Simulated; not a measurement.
# Rb on Pd(111): change of the work function

How does one ordered layer of Rb (bridge site) change the work function of Pd(111), and what dipole does each adsorbate carry?

Calculated with an electronic-structure code; plane-wave DFT, PBE, built-in PAW, in the first sound run; inputs show where later runs differ.

### Step 1. Set-up

The cell holds 4 atoms: 4 Pd. Its edges and angles: a = 2.751 Å, b = 2.751 Å, c = 24.738 Å, α = 90.0°, β = 90.0°, γ = 60.0°. Vacuum lies along c.

### Step 2. The clean slab

The bare slab comes first, as the zero from which every change is counted. The two lowest layers are held at bulk places and the upper ones relax. The dipole correction removes the false field that a one-sided slab makes across the periodic vacuum, so each face gets a flat vacuum level of its own.

input.yaml

```yaml
crystal:
  lattice:
    - [2.7506453788, 0.0, 0.0]
    - [1.3753226894, 2.3821287749, 0.0]
    - [0.0, 0.0, 24.7376776414]
  atoms:
    - { symbol: Pd, position: [0.0, 0.0, 0.3638174986] }
    - { symbol: Pd, position: [0.3333333333, 0.3333333333, 0.4546058329] }
    - { symbol: Pd, position: [0.6666666667, 0.6666666667, 0.5453941671] }
    - { symbol: Pd, position: [0.0, 0.0, 0.6361825014] }
kpoints:
  mp_grid: { grid: [12, 12, 1] }
hamiltonian:
  xc: pbe
scf:
  occupations: { method: fermi_dirac, width: 0.1 }
  convergence: { dr2_threshold: 1.0e-08 }
efield:
  axis: 3
  dipole_correction: true
  ramp_position: 0.97
  ramp_width: 0.06
relax:
  f_tol: 0.02
  max_steps: 60
  constraints: [{ sites: [0, 1] }]
output:
  write_potential: true
  write_density: true
  volumetric_format: npy
```

Started as:

```
$ dft run input.yaml --threads 4 --pin off --max-ram 6144MiB --backend cpu --events-out ev --progress --plain --runs-dir out
```

Numbers of over 12 decimals in the logs are rounded to 6 here.

The log of the run:

```text
Engine: dft, aarch64-unknown-linux-gnu
Pseudopotentials: kind: paw
Pseudopotential: Pd, paw, valence charge 18, recommended cutoff 420 eV (normal), Pd.paw
Functional definition: PBE
  parameter kappa = 0.804
  parameter beta = 0.066725
  exchange = pbe_x(kappa = kappa, mu = beta*pi^2/3)
  correlation = pbe_c(beta = beta)
Crystal: 4 atoms, lattice volume = 162.091 Å³
Basis set: ecut = 420 eV, 3173 PW (Γ), exchange–correlation on 40×40×360 points (8 copies of the dense FFT grid, shifted against one another)
Bands: 44, of which v1, the nominal top of the filled ones, is band 36 counted from 1 (35 counted from 0)
Symmetry: 6 space group operations
k-points: 19 of 144 (time reversal used)
Non-local potential: Pd, projectors of the file, l = 0: 2, l = 1: 2, l = 2: 2, l = 3: 1
PAW form: soft (Blöchl's): semilocal exchange-correlation on the pseudo side does not see the compensation charge
PAW one-centre angular grid: Pd, 590 points (default); XC on 64 Gauss nodes
Initial density: superposition of atomic densities (neutral atoms: chi_scale 0, normalization atom), corrected by the library's trained network
Initial wavefunctions: pseudopotential atomic-orbital guess
Functional: x = pbe(κ = 0.804, μ = 0.219515), c = pbe(β = 0.066725)
SCF iter   1: F=—  HF=-27890.455168 eV  |F-HF|=—  |Δ(HF+E_count)|=         —  Δρ=1.07e-2  dr2=1.28e0  ethr=1.77e-3  p=0.000 e·Å  D=6.33e-14 V/Å  ΔV_dip=-0.00 eV  dr2_dipole=3.98e-8  V_vac-E_F(+/−)=4.91/4.91 eV  ⟨swp⟩=8.8  Hψ=3801  notcnv=0  defer=5
efield: sawtooth ramp at fractional position 0.9700 (set: `efield.ramp_position`, or a place that a band, a saddle search or an elastic batch's reference lends), width 0.0600; the density the first Hamiltonian is built on has a dipole p = 0.000 e·Å; the dipole correction subtracts the counter field D = 6.33e-14 V/Å, which shifts the + side's vacuum level by -0.00 eV against the − side's; the planar-averaged density in the ramp window peaks in size at 1.0e-5 e/Å³
preconditioner: auto → LDOS  [metal: Δε(μ)=0.013 eV  Ē_g=7.392 eV  σ=0.100 eV  W_gap=0.03  n_scr=18 (ndim 8)  ℏωp=18.4 eV  f_vac=0.591  D(μ)=8.60/eV (n_scr^D=102)  β→1.0]
SCF iter   2: F=—  HF=-27890.433596 eV  |F-HF|=—  |Δ(HF+E_count)|=   2.16e-2  Δρ=7.31e-3  dr2=1.75e-1  ethr=1.77e-3  p=0.000 e·Å  D=1.46e-6 V/Å  ΔV_dip=-0.00 eV  dr2_dipole=8.34e-8  V_vac-E_F(+/−)=5.24/5.24 eV  ⟨swp⟩=2.3  Hψ=1056  notcnv=0  defer=19
SCF iter   3: F=—  HF=-27890.425873 eV  |F-HF|=—  |Δ(HF+E_count)|=   7.72e-3  Δρ=2.98e-3  dr2=1.13e-1  ethr=2.44e-4  p=-0.000 e·Å  D=-3.12e-6 V/Å  ΔV_dip=0.00 eV  dr2_dipole=6.87e-8  V_vac-E_F(+/−)=5.17/5.17 eV  ⟨swp⟩=2.2  Hψ=1106  notcnv=0  defer=23
SCF iter   4: F=—  HF=-27890.422750 eV  |F-HF|=—  |Δ(HF+E_count)|=   3.12e-3  Δρ=6.69e-4  dr2=1.33e-3  ethr=1.57e-4  p=-0.000 e·Å  D=-9.11e-6 V/Å  ΔV_dip=0.00 eV  dr2_dipole=1.17e-8  V_vac-E_F(+/−)=5.25/5.25 eV  ⟨swp⟩=1.6  Hψ=832  notcnv=0  defer=23
SCF iter   5: F=—  HF=-27890.423193 eV  |F-HF|=—  |Δ(HF+E_count)|=   4.43e-4  Δρ=1.74e-4  dr2=5.12e-5  ethr=1.85e-6  p=-0.000 e·Å  D=-1.21e-6 V/Å  ΔV_dip=0.00 eV  dr2_dipole=2.43e-10  V_vac-E_F(+/−)=5.25/5.25 eV  ⟨swp⟩=2.1  Hψ=1258  notcnv=0  defer=23
SCF iter   6: F=—  HF=-27890.423233 eV  |F-HF|=—  |Δ(HF+E_count)|=   3.95e-5  Δρ=4.92e-5  dr2=8.06e-6  ethr=7.11e-8  p=-0.000 e·Å  D=-9.74e-7 V/Å  ΔV_dip=0.00 eV  dr2_dipole=6.60e-11  V_vac-E_F(+/−)=5.24/5.24 eV  ⟨swp⟩=2.5  Hψ=1397  notcnv=0  defer=23
SCF iter   7: F=—  HF=-27890.423234 eV  |F-HF|=—  |Δ(HF+E_count)|=   1.15e-6  Δρ=1.81e-5  dr2=4.03e-7  ethr=1.12e-8  p=-0.000 e·Å  D=-6.48e-7 V/Å  ΔV_dip=0.00 eV  dr2_dipole=1.00e-11  V_vac-E_F(+/−)=5.24/5.24 eV  ⟨swp⟩=3.2  Hψ=1510  notcnv=0  defer=20
SCF iter   8: F=—  HF=-27890.423235 eV  |F-HF|=—  |Δ(HF+E_count)|=   1.67e-6  Δρ=6.07e-6  dr2=5.44e-8  ethr=5.59e-10  p=-0.000 e·Å  D=-2.98e-7 V/Å  ΔV_dip=0.00 eV  dr2_dipole=2.98e-13  V_vac-E_F(+/−)=5.24/5.24 eV  ⟨swp⟩=2.6  Hψ=1458  notcnv=0  defer=20
SCF iter   9: F=-27890.423236 eV  HF=-27890.423236 eV  |F-HF|=1.10e-8  |Δ(HF+E_count)|=   2.61e-7  Δρ=1.39e-6  dr2=5.24e-9  ethr=1.39e-11  p=-0.000 e·Å  D=-1.17e-7 V/Å  ΔV_dip=0.00 eV  dr2_dipole=1.01e-13  V_vac-E_F(+/−)=5.24/5.24 eV  ⟨swp⟩=9.9  Hψ=5869  notcnv=0
SCF 1 converged in 9 iterations: F = -27890.423236 eV  dr2 = 5.24e-9
  greatest PAW one-centre occupation: 0.999 electrons in one spin orbital (limit 2), on the Pd atom at site 3 (counted from 0), in its partial waves of l = 0
relax step   1: F+E_penalty+E_count = -27890.42323570 eV  Δ(F+E_penalty+E_count) = +0.000e0 eV  max|allowed force component| = 3.166e-1 eV/Å  Δτ_max = 0.0000 Å  (9 SCF iters, accepted)
Initial density: handed on by an earlier stage of this run
Initial wavefunctions: those handed on with the density
iter 1 solved again at ethr=2.12e-4 eV; its pass at ethr=3.10e-3 eV (dr2=1.53e-1 eV) is discarded
SCF iter   1: F=—  HF=-27890.473008 eV  |F-HF|=—  |Δ(HF+E_count)|=         —  Δρ=1.03e-2  dr2=1.69e-1  ethr=2.12e-4  p=-0.000 e·Å  D=-1.13e-6 V/Å  ΔV_dip=0.00 eV  dr2_dipole=2.24e-3  V_vac-E_F(+/−)=5.27/5.27 eV  ⟨swp⟩=1.9  Hψ=3276  notcnv=0  defer=23
efield: sawtooth ramp at fractional position 0.9700 (set: `efield.ramp_position`, or a place that a band, a saddle search or an elastic batch's reference lends), width 0.0600; the density the first Hamiltonian is built on has a dipole p = -0.000 e·Å; the dipole correction subtracts the counter field D = -1.13e-6 V/Å, which shifts the + side's vacuum level by +0.00 eV against the − side's; the planar-averaged density in the ramp window peaks in size at 5.9e-6 e/Å³
preconditioner: auto → LDOS  [metal: Δε(μ)=0.027 eV  Ē_g=7.480 eV  σ=0.100 eV  W_gap=0.07  n_scr=18 (ndim 8)  ℏωp=18.4 eV  f_vac=0.586  D(μ)=8.63/eV (n_scr^D=102)  β→1.0]
SCF iter   2: F=—  HF=-27890.485252 eV  |F-HF|=—  |Δ(HF+E_count)|=   1.22e-2  Δρ=8.04e-3  dr2=2.31e-1  ethr=2.12e-4  p=0.009 e·Å  D=1.02e-2 V/Å  ΔV_dip=-0.25 eV  dr2_dipole=2.06e-2  V_vac-E_F(+/−)=5.00/5.25 eV  ⟨swp⟩=3.1  Hψ=1628  notcnv=0  defer=23
SCF iter   3: F=—  HF=-27890.436922 eV  |F-HF|=—  |Δ(HF+E_count)|=   4.83e-2  Δρ=1.43e-3  dr2=7.38e-3  ethr=2.12e-4  p=-0.000 e·Å  D=-2.15e-5 V/Å  ΔV_dip=0.00 eV  dr2_dipole=1.42e-3  V_vac-E_F(+/−)=5.26/5.25 eV  ⟨swp⟩=2.2  Hψ=1432  notcnv=0  defer=23
SCF iter   4: F=—  HF=-27890.436362 eV  |F-HF|=—  |Δ(HF+E_count)|=   5.60e-4  Δρ=7.26e-4  dr2=1.35e-3  ethr=1.03e-5  p=-0.000 e·Å  D=-2.56e-4 V/Å  ΔV_dip=0.01 eV  dr2_dipole=1.69e-4  V_vac-E_F(+/−)=5.26/5.25 eV  ⟨swp⟩=2.6  Hψ=1517  notcnv=0  defer=23
[...]
SCF iter   9: F=—  HF=-27890.436094 eV  |F-HF|=—  |Δ(HF+E_count)|=   1.66e-6  Δρ=6.83e-6  dr2=2.04e-7  ethr=3.69e-9  p=-0.001 e·Å  D=-1.18e-3 V/Å  ΔV_dip=0.03 eV  dr2_dipole=1.91e-9  V_vac-E_F(+/−)=5.28/5.25 eV  ⟨swp⟩=1.6  Hψ=936  notcnv=0  defer=23
SCF iter  10: F=—  HF=-27890.436094 eV  |F-HF|=—  |Δ(HF+E_count)|=   1.41e-7  Δρ=2.36e-6  dr2=2.45e-8  ethr=2.83e-10  p=-0.001 e·Å  D=-1.18e-3 V/Å  ΔV_dip=0.03 eV  dr2_dipole=5.00e-10  V_vac-E_F(+/−)=5.28/5.25 eV  ⟨swp⟩=1.9  Hψ=1008  notcnv=0  defer=23
SCF iter  11: F=-27890.436094 eV  HF=-27890.436094 eV  |F-HF|=3.60e-9  |Δ(HF+E_count)|=   2.10e-8  Δρ=9.21e-7  dr2=4.42e-9  ethr=1.39e-11  p=-0.001 e·Å  D=-1.17e-3 V/Å  ΔV_dip=0.03 eV  dr2_dipole=6.45e-12  V_vac-E_F(+/−)=5.28/5.25 eV  ⟨swp⟩=9.1  Hψ=5455  notcnv=0
SCF 2 converged in 11 iterations: F = -27890.436094 eV  dr2 = 4.42e-9
  greatest PAW one-centre occupation: 0.999 electrons in one spin orbital (limit 2), on the Pd atom at site 0 (counted from 0), in its partial waves of l = 0
relax step   2: F+E_penalty+E_count = -27890.43609399 eV  Δ(F+E_penalty+E_count) = -1.286e-2 eV  max|allowed force component| = 1.195e-1 eV/Å  Δτ_max = 0.1491 Å  (11 SCF iters, accepted)
SCF iter   1: F=—  HF=-27890.441862 eV  |F-HF|=—  |Δ(HF+E_count)|=         —  Δρ=3.46e-3  dr2=5.32e-2  ethr=1.86e-4  p=-0.001 e·Å  D=-1.17e-3 V/Å  ΔV_dip=0.03 eV  dr2_dipole=1.25e-2  V_vac-E_F(+/−)=5.27/5.24 eV  ⟨swp⟩=3.7  Hψ=1882  notcnv=0  defer=23
efield: sawtooth ramp at fractional position 0.9700 (set: `efield.ramp_position`, or a place that a band, a saddle search or an elastic batch's reference lends), width 0.0600; the density the first Hamiltonian is built on has a dipole p = -0.001 e·Å; the dipole correction subtracts the counter field D = -1.17e-3 V/Å, which shifts the + side's vacuum level by +0.03 eV against the − side's; the planar-averaged density in the ramp window peaks in size at 4.1e-6 e/Å³
preconditioner: auto → LDOS  [metal: Δε(μ)=0.005 eV  Ē_g=7.445 eV  σ=0.100 eV  W_gap=0.01  n_scr=18 (ndim 8)  ℏωp=18.4 eV  f_vac=0.586  D(μ)=8.75/eV (n_scr^D=102)  β→1.0]
SCF iter   2: F=—  HF=-27890.442574 eV  |F-HF|=—  |Δ(HF+E_count)|=   7.12e-4  Δρ=2.46e-3  dr2=2.49e-2  ethr=7.39e-5  p=-0.004 e·Å  D=-4.16e-3 V/Å  ΔV_dip=0.10 eV  dr2_dipole=3.71e-3  V_vac-E_F(+/−)=5.35/5.25 eV  ⟨swp⟩=2.0  Hψ=1476  notcnv=0  defer=23
SCF iter   3: F=—  HF=-27890.438246 eV  |F-HF|=—  |Δ(HF+E_count)|=   4.33e-3  Δρ=5.40e-4  dr2=2.62e-3  ethr=3.45e-5  p=-0.001 e·Å  D=-7.90e-4 V/Å  ΔV_dip=0.02 eV  dr2_dipole=6.99e-4  V_vac-E_F(+/−)=5.27/5.25 eV  ⟨swp⟩=2.0  Hψ=1237  notcnv=0  defer=23
SCF iter   4: F=—  HF=-27890.438154 eV  |F-HF|=—  |Δ(HF+E_count)|=   9.19e-5  Δρ=2.67e-4  dr2=2.39e-4  ethr=3.64e-6  p=-0.001 e·Å  D=-8.37e-4 V/Å  ΔV_dip=0.02 eV  dr2_dipole=2.30e-5  V_vac-E_F(+/−)=5.27/5.25 eV  ⟨swp⟩=2.1  Hψ=1201  notcnv=0  defer=23
SCF iter   5: F=—  HF=-27890.438115 eV  |F-HF|=—  |Δ(HF+E_count)|=   3.93e-5  Δρ=6.91e-5  dr2=2.80e-5  ethr=3.32e-7  p=-0.001 e·Å  D=-7.61e-4 V/Å  ΔV_dip=0.02 eV  dr2_dipole=4.25e-6  V_vac-E_F(+/−)=5.27/5.25 eV  ⟨swp⟩=2.0  Hψ=1164  notcnv=0  defer=23
SCF iter   6: F=—  HF=-27890.438114 eV  |F-HF|=—  |Δ(HF+E_count)|=   9.50e-7  Δρ=3.89e-5  dr2=5.54e-6  ethr=3.89e-8  p=-0.001 e·Å  D=-7.43e-4 V/Å  ΔV_dip=0.02 eV  dr2_dipole=8.65e-8  V_vac-E_F(+/−)=5.27/5.25 eV  ⟨swp⟩=2.1  Hψ=1071  notcnv=0  defer=23
SCF iter   7: F=—  HF=-27890.438111 eV  |F-HF|=—  |Δ(HF+E_count)|=   3.36e-6  Δρ=2.05e-5  dr2=2.14e-6  ethr=7.70e-9  p=-0.001 e·Å  D=-7.64e-4 V/Å  ΔV_dip=0.02 eV  dr2_dipole=1.72e-12  V_vac-E_F(+/−)=5.27/5.25 eV  ⟨swp⟩=1.5  Hψ=905  notcnv=0  defer=23
SCF iter   8: F=—  HF=-27890.438111 eV  |F-HF|=—  |Δ(HF+E_count)|=   1.22e-7  Δρ=8.82e-6  dr2=3.83e-7  ethr=2.97e-9  p=-0.001 e·Å  D=-7.82e-4 V/Å  ΔV_dip=0.02 eV  dr2_dipole=8.94e-11  V_vac-E_F(+/−)=5.27/5.25 eV  ⟨swp⟩=1.6  Hψ=876  notcnv=0  defer=23
SCF iter   9: F=—  HF=-27890.438111 eV  |F-HF|=—  |Δ(HF+E_count)|=   1.20e-7  Δρ=2.88e-6  dr2=3.25e-8  ethr=5.32e-10  p=-0.001 e·Å  D=-7.82e-4 V/Å  ΔV_dip=0.02 eV  dr2_dipole=1.32e-10  V_vac-E_F(+/−)=5.27/5.25 eV  ⟨swp⟩=1.4  Hψ=891  notcnv=0  defer=23
SCF iter  10: F=-27890.438111 eV  HF=-27890.438111 eV  |F-HF|=9.09e-9  |Δ(HF+E_count)|=   6.31e-8  Δρ=1.12e-6  dr2=4.80e-9  ethr=1.39e-11  p=-0.001 e·Å  D=-7.77e-4 V/Å  ΔV_dip=0.02 eV  dr2_dipole=2.32e-11  V_vac-E_F(+/−)=5.27/5.25 eV  ⟨swp⟩=9.2  Hψ=5451  notcnv=0
SCF 3 converged in 10 iterations: F = -27890.438111 eV  dr2 = 4.80e-9
relax step   3: F+E_penalty+E_count = -27890.43811104 eV  Δ(F+E_penalty+E_count) = -2.017e-3 eV  max|allowed force component| = 1.002e-2 eV/Å  Δτ_max = 0.0431 Å  (10 SCF iters, accepted)
NSCF: frozen V_eff on 19 k-points
the band table was solved once a step of the walk had ended and its energy, with any forces and stress, was formed, with the checks that follow a solve (4651 applications of the Hamiltonian). They found nothing against the state; the energy, forces and stress were not computed again (output.eigenvalues in the input reference)
WARN: The input density's exchange-correlation potential varies sharply where the density is thin. Do not read a vacuum level from v_tot or v_xc, or from such a field of the output density. On a cell that repeats whose density bears no net charge and no dipole along the vacuum's axis use v_es (v_loc + v_h of the components); under efield.dipole_correction with no amplitude use v_es + v_field, which holds any external [...]
SCF converged after 10 iterations
Free energy (F): -27890.438111 eV
Harris-Foulkes:  -27890.438111 eV  (|F-HF|=9.09e-9)
Internal energy: -27890.160758 eV  (E = F + TS)
E sigma→0 (E₀):  -27890.299434 eV
Entropy (-TS):   -0.277353 eV (-69.338 meV/atom)
Fermi energy:    3.865219 eV
Dipole field:    D = -0.000784 V/Å  (p = -0.000703 e·Å, saw-weighted, corrected)
Work function:   Φ+ = 5.2682 eV   Φ− = 5.2488 eV
Levels:          The Fermi level and band energies are counted from a zero that moves with the ramp; work functions are not
--- Per-component energies (eV) ---
  E_band       = -1676.700701
  E_kinetic    = 2053.458324
  E_local      = -127765.328557  (includes V_loc(G=0)·N_el)
  E_nonlocal   = 869.748791
  E_hartree    = 62664.014762
  E_xc         = -672.789627
  E_vxc        = -843.766960  (∫ρ·V_xc dr)
  E_paw        = -15001.631602  (= ΣΔE_a)
  E_vpaw       = -1318.850886  (= ΣTr[D̂ρ^β])
  E_aug_tail   = 0.000881  (compensation charges beyond the density's cutoff)
  E_efield     = 0.000000  (sawtooth field / dipole correction)
  E_vefield    = 0.002175  (∫n·V_field dr)
  E_ewald      = 49962.366270
  E_smearing   = -0.277353  (= −TS)
  E_closure    = -0.000000  (closes the sum)
  Σ components = -27890.438111   (vs F -27890.438111, Δ=0.00e0)
--- Forces (eV/Å), atoms counted from 1 ---
  atom   1  Pd     0.00000000    -0.00000000    -0.31322260
  atom   2  Pd    -0.00000000    -0.00000000     0.30972277
  atom   3  Pd     0.00000000     0.00000000    -0.00649868
  atom   4  Pd     0.00000000     0.00000000     0.01001665
  max |Σ_I F_I| component: 1.81e-5 eV/Å
--- Band table (eV; the first three rows and the last of 19) ---
  k-point 0: bands = [... 32 lower, 2.6989, 2.9476, 2.9476, 3.4679, 3.4679, 3.7710, 3.7710, 4.2819, ... 4 higher]
  k-point 1: bands = [... 32 lower, 2.6192, 2.9508, 2.9602, 3.1225, 3.4642, 3.5262, 3.7785, 4.8762, ... 4 higher]
  k-point 2: bands = [... 32 lower, 2.5130, 2.5291, 2.9094, 2.9320, 3.4494, 3.7948, 4.0102, 5.8227, ... 4 higher]
  k-point 18: bands = [... 32 lower, 3.3435, 3.5770, 3.6104, 3.6222, 10.1875, 10.3728, 10.3815, 11.0947, ... 4 higher]
--- Relaxed structure (3 steps of the walk, 3 accepted, 0 SCFs on fresh bases) ---
  F+E_penalty+E_count = -27890.43811104 eV   max|allowed force component| = 1.002e-2 eV/Å
  atoms:
    - { symbol: Pd, position: [0.0, 0.0, 0.3638174986] }
    - { symbol: Pd, position: [0.333333, 0.333333, 0.454606] }
    - { symbol: Pd, position: [0.666667, 0.666667, 0.547339] }
    - { symbol: Pd, position: [0, 0, 0.640465] }
```

Run time: 22 s. Hardware: 4 threads of Arm Neoverse N1, shared host; peak memory 0.48 GiB.

The steps of the relaxation:

```
step  energy less that of the first step (eV)  largest force component (eV/Å)
   1                                   0.0000                          0.3166
   2                                  -0.0129                          0.1195
   3                                  -0.0149                          0.0100
```

Forces are held to the 6 operations that the run works with; a distortion that breaks them can't arise in this run.

The atoms that moved most (Å):

```
atom     dx     dy     dz  length
 Pd4  0.000  0.000  0.106   0.106
 Pd3  0.000  0.000  0.048   0.048
```

The relaxed structure:

```xyz
4
Lattice="2.7506 0.0000 0.0000 1.3753 2.3821 0.0000 0.0000 0.0000 24.7377" Properties=species:S:1:pos:R:3
Pd    0.0000    0.0000    9.0000
Pd    1.3753    0.7940   11.2459
Pd    2.7506    1.5881   13.5399
Pd    0.0000    0.0000   15.8436
```

Numbers from this step:

```
energy at zero smearing   : -27890.2994 eV
work function, upper face : 5.268 eV
dipole along the normal   : -7.03e-4 e·Å
```

Running mean over 2.246 Å of the planar mean; the ramp of the sawtooth is left out. The electron's electrostatic potential energy less the Fermi level by z:

```
z (Å)  electron's electrostatic potential energy less the Fermi level (eV)
  3.5                                                                 5.25
  4.0                                                                 5.25
  4.5                                                                 5.25
  5.0                                                                 5.25
  5.5                                                                 5.23
  6.0                                                                 5.19
  6.5                                                                 5.04
  7.0                                                                 4.40
  7.5                                                                 1.79
  8.0                                                                -3.11
  8.5                                                                -7.03
  9.0                                                                -8.25
  9.5                                                                -8.43
 10.0                                                                -8.48
 10.5                                                                -8.52
 11.0                                                                -8.56
 11.5                                                                -8.51
 12.0                                                                -8.24
 12.5                                                                -8.12
 13.0                                                                -8.35
 13.5                                                                -8.50
 14.0                                                                -8.28
 14.5                                                                -7.92
 15.0                                                                -7.94
 15.5                                                                -8.20
 16.0                                                                -8.01
 16.5                                                                -6.08
 17.0                                                                -1.45
 17.5                                                                 2.94
 18.0                                                                 4.73
 18.5                                                                 5.13
 19.0                                                                 5.23
 19.5                                                                 5.26
 20.0                                                                 5.27
 20.5                                                                 5.27
 21.0                                                                 5.27
 21.5                                                                 5.27
```

The relaxation took 3 steps and lowered the energy by 0.015 eV; the largest force on the free atoms ends at 0.010 eV/Å.

The work function of the upper face is 5.27 eV.

[end of part 1 of 5]

[Logs are printed without paths, hosts, clocks, repeated set-up lines and the standing remarks that a program may print on its own settings, such as how far it seeks lower states.]

[Hosts, paths, dates, database ids (printed as entryN), source tags and the programs' standing remarks are cut or masked in the printed files.]

[Maps of the electrostatic potential energy from the program leave out the sawtooth potential of an applied field or a dipole correction, so their vacuum need not be flat; planar profiles and work functions include it.]
